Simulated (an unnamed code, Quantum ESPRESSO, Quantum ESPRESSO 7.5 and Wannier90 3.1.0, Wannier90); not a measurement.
**straight In chain, spacing 3.19 Å: Wannier functions and conductance**

Wanted: localised orbitals and the quantum conductance of this wire: straight In chain, spacing 3.19 Å.

Program: Quantum ESPRESSO 7.5 and Wannier90 3.1.0. Level of theory: plane-wave DFT, PBE, PseudoDojo norm-conserving pseudopotentials (cross-check by the unnamed code with PAW datasets). Results are calculated unless marked as measured.

**1. Starting point**

The cell holds 1 atom: 1 In. Its edges and angles: a = 8.000 Å, b = 8.000 Å, c = 3.186 Å, α = 90.0°, β = 90.0°, γ = 90.0°. Vacuum lies along a and b. The structure's axis is c.

**2. Self-consistent run**

The input, scf.in:

```
&control
  prefix = 'scf'
  outdir = './out'
  pseudo_dir = './pseudo'
  calculation = 'scf'
  tprnfor = .true.
/
&system
  ibrav = 0
  nat = 1
  ntyp = 1
  ecutwfc = 62
  ecutrho = 248
  occupations = 'smearing'
  smearing = 'mv'
  degauss = 0.005
/
&electrons
  conv_thr = 1e-07
  mixing_beta = 0.4
  electron_maxstep = 120
  mixing_mode = 'local-TF'
/
ATOMIC_SPECIES
  In  114.8180  In.dojo-sr-pbe-0.4.1-standard.upf
CELL_PARAMETERS angstrom
  8.00000000000000 0.00000000000000 0.00000000000000
  0.00000000000000 8.00000000000000 0.00000000000000
  0.00000000000000 0.00000000000000 3.18600000000000
ATOMIC_POSITIONS crystal
  In  0.000000000000 0.000000000000 0.000000000000
K_POINTS automatic
  1 1 24 0 0 0
```

Launch:

```console
$ OMP_NUM_THREADS=1 mpirun -n 2 pw.x -nk 2 -in scf.in > scf.out
```

What it wrote:

```text
Program PWSCF v.7.5 starts
[citation notice left out]

     Parallel version (MPI & OpenMP), running on       2 processor cores
     Number of MPI processes:                 2
     Threads/MPI process:                     1

     MPI processes distributed on     1 nodes
[...]
Current dimensions of program PWSCF are:
     Max number of different atomic species (ntypx) = 10
     Max number of k-points (npk) =  40000
     Max angular momentum in pseudopotentials (lmaxx) =  4
     Message from routine setup:
     using ibrav=0 with symmetry is DISCOURAGED, use correct ibrav instead

     K-points division:     npool     =       2
     Subspace diagonalization in iterative solution of the eigenvalue problem:
     a serial algorithm will be used

     G-vector sticks info
     --------------------
     sticks:   dense  smooth     PW     G-vecs:    dense   smooth      PW
     Sum        4501    4501   1281                90699    90699   13737

     Using Slab Decomposition

     bravais-lattice index     =            0
     lattice parameter (alat)  =      15.1178  a.u.
     unit-cell volume          =    1376.0124 (a.u.)^3
     number of atoms/cell      =            1
     number of atomic types    =            1
     number of electrons       =        13.00
     number of Kohn-Sham states=           11
     kinetic-energy cutoff     =      62.0000  Ry
     charge density cutoff     =     248.0000  Ry
     scf convergence threshold =      1.0E-07
     mixing beta               =       0.4000
     number of iterations used =            8  local-TF  mixing
     Exchange-correlation= PBE
                           (   1   4   3   4   0   0   0)

     celldm(1)=  15.117809  celldm(2)=   0.000000  celldm(3)=   0.000000
     celldm(4)=   0.000000  celldm(5)=   0.000000  celldm(6)=   0.000000

     crystal axes: (cart. coord. in units of alat)
               a(1) = (   1.000000   0.000000   0.000000 )
               a(2) = (   0.000000   1.000000   0.000000 )
               a(3) = (   0.000000   0.000000   0.398250 )

     reciprocal axes: (cart. coord. in units 2 pi/alat)
               b(1) = (  1.000000  0.000000  0.000000 )
               b(2) = (  0.000000  1.000000  0.000000 )
               b(3) = (  0.000000  0.000000  2.510986 )

     PseudoPot. # 1 for In read from file:
     ./pseudo/In.dojo-sr-pbe-0.4.1-standard.upf
     Pseudo is Norm-conserving + core correction, Zval = 13.0
     Generated using ONCVPSP code by D. R. Hamann
     Using radial grid of 1964 points,  6 beta functions with:
                l(1) =   0
                l(2) =   0
                l(3) =   1
                l(4) =   1
                l(5) =   2
                l(6) =   2

     atomic species   valence    mass     pseudopotential
     In               13.00   114.81800     In( 1.00)

     16 Sym. Ops., with inversion, found

   Cartesian axes

     site n.     atom                  positions (alat units)
         1        In     tau(   1) = (   0.0000000   0.0000000   0.0000000  )

     number of k points=    13  Marzari-Vanderbilt smearing, width (Ry)=  0.0050
                       cart. coord. in units 2pi/alat
        k(    1) = (   0.0000000   0.0000000   0.0000000), wk =   0.0833333
        k(    2) = (   0.0000000   0.0000000   0.1046244), wk =   0.1666667
        k(    3) = (   0.0000000   0.0000000   0.2092488), wk =   0.1666667
        k(    4) = (   0.0000000   0.0000000   0.3138732), wk =   0.1666667
        k(    5) = (   0.0000000   0.0000000   0.4184976), wk =   0.1666667
        k(    6) = (   0.0000000   0.0000000   0.5231220), wk =   0.1666667
        k(    7) = (   0.0000000   0.0000000   0.6277464), wk =   0.1666667
        k(    8) = (   0.0000000   0.0000000   0.7323708), wk =   0.1666667
        k(    9) = (   0.0000000   0.0000000   0.8369952), wk =   0.1666667
        k(   10) = (   0.0000000   0.0000000   0.9416196), wk =   0.1666667
[...]
k(   13) = (   0.0000000   0.0000000  -1.2554928), wk =   0.0833333

     Dense  grid:    90699 G-vectors     FFT dimensions: (  75,  75,  32)

     Estimated max dynamical RAM per process >     108.42 MB

     Estimated total dynamical RAM >     194.71 MB

     Initial potential from superposition of free atoms

     starting charge      12.9961, renormalised to      13.0000

     negative rho (up, down):  9.308E-07 0.000E+00
     Starting wfcs are    9 randomized atomic wfcs +    2 random wfcs

     total cpu time spent up to now is        1.3 secs

     per-process dynamical memory:    59.1 Mb

     Self-consistent Calculation

     iteration #  1     ecut=    62.00 Ry     beta= 0.40
     Davidson diagonalization with overlap
     ethr =  1.00E-02,  avg # of iterations =  7.5

     Threshold (ethr) on eigenvalues was too large:
     Diagonalizing with lowered threshold

     Davidson diagonalization with overlap
     ethr =  7.78E-05,  avg # of iterations =  8.7

     total cpu time spent up to now is        9.9 secs

     total energy              =    -132.81215914 Ry
     estimated scf accuracy    <       0.01098463 Ry

     iteration #  2     ecut=    62.00 Ry     beta= 0.40
[...]
total energy              =    -132.80951213 Ry
     estimated scf accuracy    <       0.00665166 Ry

     iteration #  3     ecut=    62.00 Ry     beta= 0.40
[...]
total energy              =    -132.80991266 Ry
     estimated scf accuracy    <       0.00053682 Ry

     iteration #  4     ecut=    62.00 Ry     beta= 0.40
[...]
c_bands:  1 eigenvalues not converged
[...]
total energy              =    -132.80994253 Ry
     estimated scf accuracy    <       0.00034174 Ry

     iteration #  5     ecut=    62.00 Ry     beta= 0.40
[...]
total energy              =    -132.80990815 Ry
     estimated scf accuracy    <       0.00010238 Ry

     iteration #  6     ecut=    62.00 Ry     beta= 0.40
[...]
total energy              =    -132.80992601 Ry
     estimated scf accuracy    <       0.00000917 Ry

     iteration #  7     ecut=    62.00 Ry     beta= 0.40
[...]
total energy              =    -132.80992900 Ry
     estimated scf accuracy    <       0.00000073 Ry

     iteration #  8     ecut=    62.00 Ry     beta= 0.40
[...]
negative rho (up, down):  1.438E-08 0.000E+00

[...]
total energy              =    -132.80992913 Ry
     estimated scf accuracy    <       0.00000033 Ry

     iteration #  9     ecut=    62.00 Ry     beta= 0.40
[...]
End of self-consistent calculation

          k = 0.0000 0.0000 0.0000 ( 11331 PWs)   bands (ev):

   -16.4939 -16.3840 -16.3837 -16.2069 -16.2069  -7.4152  -1.4184  -1.4184
     0.8954   2.1187   3.5612

          k = 0.0000 0.0000 0.1046 ( 11339 PWs)   bands (ev):

   -16.4869 -16.3836 -16.3834 -16.2097 -16.2097  -7.3897  -1.3907  -1.3907
     0.9208   2.1441   3.5860

          k = 0.0000 0.0000 0.2092 ( 11375 PWs)   bands (ev):

   -16.4660 -16.3827 -16.3825 -16.2182 -16.2182  -7.3129  -1.3079  -1.3079
     0.9969   2.2202   3.6604

          k = 0.0000 0.0000 0.3139 ( 11347 PWs)   bands (ev):

   -16.4328 -16.3812 -16.3810 -16.2315 -16.2315  -7.1843  -1.1710  -1.1710
     1.1238   2.3471   3.7859

          k = 0.0000 0.0000 0.4185 ( 11331 PWs)   bands (ev):

   -16.3894 -16.3792 -16.3790 -16.2487 -16.2487  -7.0032  -0.9817  -0.9817
     1.3016   2.5249   3.9750

          k = 0.0000 0.0000 0.5231 ( 11371 PWs)   bands (ev):

   -16.3769 -16.3767 -16.3388 -16.2688 -16.2688  -6.7689  -0.7423  -0.7423
     1.5303   2.7532   2.9308

[...]
the Fermi energy is    -1.3292 ev

!    total energy              =    -132.80992915 Ry
     estimated scf accuracy    <          6.1E-09 Ry
     smearing contrib. (-TS)   =       0.00002591 Ry
     internal energy E=F+TS    =    -132.80995506 Ry

     The total energy is F=E-TS. E is the sum of the following terms:
     one-electron contribution =    -138.89292320 Ry
     hartree contribution      =      74.38426012 Ry
     xc contribution           =     -39.90633371 Ry
     ewald contribution        =     -28.39495826 Ry

     convergence has been achieved in   9 iterations

     Forces acting on atoms (cartesian axes, Ry/au):

     atom    1 type  1   force =     0.00000000    0.00000000    0.00000000

     Total force =     0.000000     Total SCF correction =     0.000000

[...]
=------------------------------------------------------------------------------=
   JOB DONE.
=------------------------------------------------------------------------------=
```

Run time: 37 s. Hardware: 2 MPI ranks of Arm Neoverse N1, shared host; peak memory 0.25 GiB; 74 s of CPU time.

This step gave:

```
free energy  : -1806.9711 eV
Fermi energy : -1.329 eV
```

The program's own clock; routines nest. Time by routine:

```csv
routine,wall time (s),calls
PWSCF,36.68,1
electrons,35.12,1
c_bands,23.48,10
cegterg,22.15,70
fftw,21.03,5074
h_psi,20.56,354
vloc_psi,19.54,354
mix_rho,6.66,10
sum_band,3.83,10
ffts,3.59,722
init_run,1.22,1
v_of_rho,1.08,10
wfcinit,0.83,1
fft,0.56,111
```

The run needed 9 iterations to bring the estimated error under 1e-07 Ry.

**3. Full uniform mesh without symmetry**

Wannier90 needs the states on a whole uniform mesh, listed point by point, without symmetry.

The input, nscf.in:

```
&control
  prefix = 'nscf'
  outdir = './out'
  pseudo_dir = './pseudo'
  calculation = 'nscf'
/
&system
  ibrav = 0
  nat = 1
  ntyp = 1
  ecutwfc = 62
  ecutrho = 248
  occupations = 'smearing'
  smearing = 'mv'
  degauss = 0.005
  nosym = .true.
  noinv = .true.
  nbnd = 16
/
&electrons
  conv_thr = 1e-09
  mixing_beta = 0.4
  electron_maxstep = 120
  mixing_mode = 'local-TF'
  diago_full_acc = .true.
/
ATOMIC_SPECIES
  In  114.8180  In.dojo-sr-pbe-0.4.1-standard.upf
CELL_PARAMETERS angstrom
  8.00000000000000 0.00000000000000 0.00000000000000
  0.00000000000000 8.00000000000000 0.00000000000000
  0.00000000000000 0.00000000000000 3.18600000000000
ATOMIC_POSITIONS crystal
  In  0.000000000000 0.000000000000 0.000000000000
K_POINTS crystal
12
  0.0000000000 0.0000000000 0.0000000000 0.0833333333
  0.0000000000 0.0000000000 0.0833333333 0.0833333333
  0.0000000000 0.0000000000 0.1666666667 0.0833333333
  0.0000000000 0.0000000000 0.2500000000 0.0833333333
  0.0000000000 0.0000000000 0.3333333333 0.0833333333
  0.0000000000 0.0000000000 0.4166666667 0.0833333333
  0.0000000000 0.0000000000 0.5000000000 0.0833333333
  0.0000000000 0.0000000000 0.5833333333 0.0833333333
  0.0000000000 0.0000000000 0.6666666667 0.0833333333
  0.0000000000 0.0000000000 0.7500000000 0.0833333333
  0.0000000000 0.0000000000 0.8333333333 0.0833333333
  0.0000000000 0.0000000000 0.9166666667 0.0833333333
```

Launch:

```console
$ cp -r out/scf.save out/nscf.save
$ cp out/scf.xml out/nscf.xml
$ OMP_NUM_THREADS=1 mpirun -n 2 pw.x -nk 1 -in nscf.in > nscf.out
```

What it wrote:

```text
[banner, memory and clock lines left out]
Program PWSCF v.7.5 starts
[citation notice left out]

[...]
bravais-lattice index     =            0
     lattice parameter (alat)  =      15.1178  a.u.
     unit-cell volume          =    1376.0124 (a.u.)^3
     number of atoms/cell      =            1
     number of atomic types    =            1
     number of electrons       =        13.00
     number of Kohn-Sham states=           16
     kinetic-energy cutoff     =      62.0000  Ry
     charge density cutoff     =     248.0000  Ry
     Exchange-correlation= PBE
                           (   1   4   3   4   0   0   0)

[...]
PseudoPot. # 1 for In read from file:
     ./pseudo/In.dojo-sr-pbe-0.4.1-standard.upf
     Pseudo is Norm-conserving + core correction, Zval = 13.0
     Generated using ONCVPSP code by D. R. Hamann
     Using radial grid of 1964 points,  6 beta functions with:
                l(1) =   0
                l(2) =   0
                l(3) =   1
                l(4) =   1
                l(5) =   2
                l(6) =   2

     atomic species   valence    mass     pseudopotential
     In               13.00   114.81800     In( 1.00)

     No symmetry found

[...]
number of k points=    12  Marzari-Vanderbilt smearing, width (Ry)=  0.0050
[...]
Dense  grid:    90699 G-vectors     FFT dimensions: (  75,  75,  32)

     The potential is recalculated from file :
     ./out/nscf.save/charge-density

     Starting wfcs are    9 randomized atomic wfcs +    7 random wfcs

     Band Structure Calculation
     Davidson diagonalization with overlap

     ethr =  7.69E-12,  avg # of iterations = 56.7

     End of band structure calculation

          k = 0.0000 0.0000 0.0000 ( 11331 PWs)   bands (ev):

   -16.4941 -16.3845 -16.3842 -16.2072 -16.2072  -7.4151  -1.4183  -1.4183
     0.8944   2.1187   3.5608   3.7921   3.7921   4.3438   6.8964   6.8964

          k = 0.0000 0.0000 0.2092 ( 11375 PWs)   bands (ev):

   -16.4662 -16.3832 -16.3830 -16.2185 -16.2185  -7.3127  -1.3079  -1.3079
     0.9959   2.2202   3.6605   3.8950   3.8950   4.4444   6.0599   6.9952

[...]
the Fermi energy is    -1.3299 ev
     (compare with:    -1.3292 eV, computed in scf)

[...]
```

Elapsed: 33 s, on 2 MPI ranks; peak memory 0.12 GiB.

Numbers from this step:

| Item | Value |
| --- | --- |
| Fermi energy | -1.330 eV |

The program's own clock; routines nest. Time by routine:

```
     routine  wall time (s)  calls
       PWSCF           32.1      1
   electrons          31.79      1
     c_bands          31.79      1
     cegterg          30.77     40
       h_psi          26.54    732
    vloc_psi          25.24    732
        fftw          23.37  12150
h_psi:calbec            0.6    732
      calbec            0.6    732
  add_vuspsi           0.57    732
       g_psi           0.25    680
     cdiaghg           0.24    692
    init_run            0.2      1
      hinit0           0.09      1
```

(Continued in part 2 of 5.)

[Logs are printed without paths, hosts, clocks, repeated set-up lines and the standing remarks that a program may print on its own settings, such as how far it seeks lower states.]

[Hosts, paths, dates, database ids (printed as entryN), source tags and the programs' standing remarks are cut or masked in the printed files.]

[Maps of the electrostatic potential energy from the unnamed code leave out the sawtooth potential of an applied field or a dipole correction, so their vacuum need not be flat; planar profiles and work functions include it.]
